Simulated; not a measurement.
# Anchor groups on (GeH2)4 between Au (111), adatom

How much does the anchor group change the conductance?

Set-up. Plane waves with PAW datasets, PBE, no spin-orbit coupling. The bridge and the tips are relaxed, the rest of the electrodes held; T(E) comes from matching to semi-infinite leads, and G is the program's own average at 300 K. Faces are 3×3 cells of 47 to 74 metal atoms in all. The error column is the largest term of the program's estimate.

What came out:

```
                       ends  G (G₀)  error term of G (%)
            isocyanide ends  0.0019                   35
               nitrile ends  0.0038                  124
bound directly to the metal    0.32                   10
```

What this shows: The conductance runs from 0.0019 G₀ (isocyanide ends) to 0.32 G₀ (bound directly to the metal), 2.2 decades.

What the numbers leave out: One built geometry a row, whose anchor torsions and contact lengths can move G severalfold; rows with an error term over 50 % are rough, and junctions over 400 %, saturated chains with a gauche kink, phenylene ethynylenes twisted by over 30°, acetylide ends, chain electrodes and runs without the program's own G are left out. Semilocal functionals put frontier levels too near the Fermi level, so values are too high as a rule, most of all where a resonance reaches the Fermi level. No row is spin-polarised. Runs on some systems are kept out of this data set and are not in the table, so it may lack members of the series.

Measured cost of this study's runs, whether or not they are used above (SCF, transmission and DOS, PBE, k-mesh 4×4×1, cutoff 420 eV), all on 1 × NVIDIA GB200 (shared by up to 2 runs) with 16 threads of Arm Neoverse V2, shared host:

| formula | atoms | wall time |
| --- | --- | --- |
| Ge2H4Au37CN | 90 | 9 min |
| Ge4H8Au47C2N2 | 63 | 4 min |
| Ge2H4Au37 | 86 | 3.9 min |

[Logs are printed without paths, hosts, clocks, repeated set-up lines and the standing remarks that a program may print on its own settings, such as how far it seeks lower states.]
